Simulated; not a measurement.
# NaCl (model cell, started as zinc blende): vibrational entropy S against temperature, fitted and tested on a withheld row

System: NaCl (model cell, started as zinc blende), 1 Na and 1 Cl in the cell, space group F-43m. Cell as run: a = 4.423, b = 4.423, c = 4.423 Å, angles 60.0, 60.0, 60.0°, 2 atoms. From the study “Lattice dynamics of NaCl (model cell, started as zinc blende)”.

Method: DFT PBE, scalar-relativistic, plane waves, PAW; PAW set soft_1. Settings shared by all rows: cutoff 420 eV, 8×8×8 k-mesh, 4×4×4 q-mesh, fixed occupations, PAW set soft 1. The program's warnings: phonon interpolation lacks quadrupole term. Without the field, the optical modes at Γ form one degenerate level at 185 cm⁻¹. With the macroscopic field of the longitudinal modes the top of the zone-centre spectrum lies at 250 cm⁻¹, against 185 cm⁻¹ without it. The starting cell was built on a prototype and not taken from a measurement, so the phase need not exist. These are harmonic frequencies at zero temperature: anharmonic shifts, linewidths and thermal expansion are left out.

Harmonic thermodynamic functions per atom, from the density of states. Interpolated from a 4×4×4 q mesh.

Computed values, one withheld:

```csv
temperature (K),vibrational entropy S (J/mol-atom/K)
0,0.00
50,6.31
100,15.84
200,30.14
300,39.62
400,46.57
500,?
600,56.51
700,60.32
800,63.63
900,66.55
1000,69.17
```

Q: What vibrational entropy S should the row at temperature = 500 K hold? Fit a suitable law to the other rows.

**Law.** At high temperature the harmonic entropy is S = 3R [ln(T/θ₀) + 1] + b/T², with kθ₀ the geometric mean of ħω, so S − 3R ln T is a straight line in 1/T² (3R = 24.943 J/(mol K), T in K). Only rows from 300 K up are used. In symbols, S − 3R ln T = c0 + c1 (10⁴/T²), with vibrational entropy S in J/mol-atom/K.

**Fit.** Least squares on 7 rows: the means are 0.0371096 for 10⁴/T² and -103.004 for S − 3R ln T; the sums about the means are Sxx = 0.00829651 and Sxy = 0.0397947. So c1 = Sxy/Sxx = 4.7966 and c0 = -103.004 − c1 × 0.0371096 = -103.182.

```csv
temperature (K),10⁴/T²,S − 3R ln T,computed,fit,computed − fit
300,0.11111,-102.6517,39.62,39.623,-0.003
400,0.0625,-102.8775,46.57,46.565,0.005
600,0.027778,-103.0512,56.51,56.512,-0.002
700,0.020408,-103.0862,60.32,60.322,-0.002
800,0.015625,-103.1069,63.63,63.630,0.000
900,0.012346,-103.1249,66.55,66.552,-0.002
1000,0.01,-103.1329,69.17,69.169,0.001
```

The intercept is 3R (1 − ln θ₀), so θ₀ = exp(1 − c0/3R) = 170 K, or 118 cm⁻¹.

**Prediction.** At temperature = 500 K, 10⁴/T² = 0.04, the fit gives S − 3R ln T = -102.9901, so the law predicts 52.023 J/mol-atom/K. The computed value is 52.02 J/mol-atom/K, within one unit of its last digit of the prediction. The row lies between fitted rows, so this is an interpolation.

Run time: 46 s on 4 threads of Intel Xeon Platinum 8488C (Sapphire Rapids), shared host (DFPT phonons, PBE, NaCl, 2 atoms, k-mesh 8×8×8, cutoff 420 eV, q-mesh 4×4×4).

[Logs are printed without paths, hosts, clocks, repeated set-up lines and the standing remarks that a program may print on its own settings, such as how far it seeks lower states.]

[Hosts, paths, dates, database ids (printed as entryN), source tags and the programs' standing remarks are cut or masked in the printed files.]
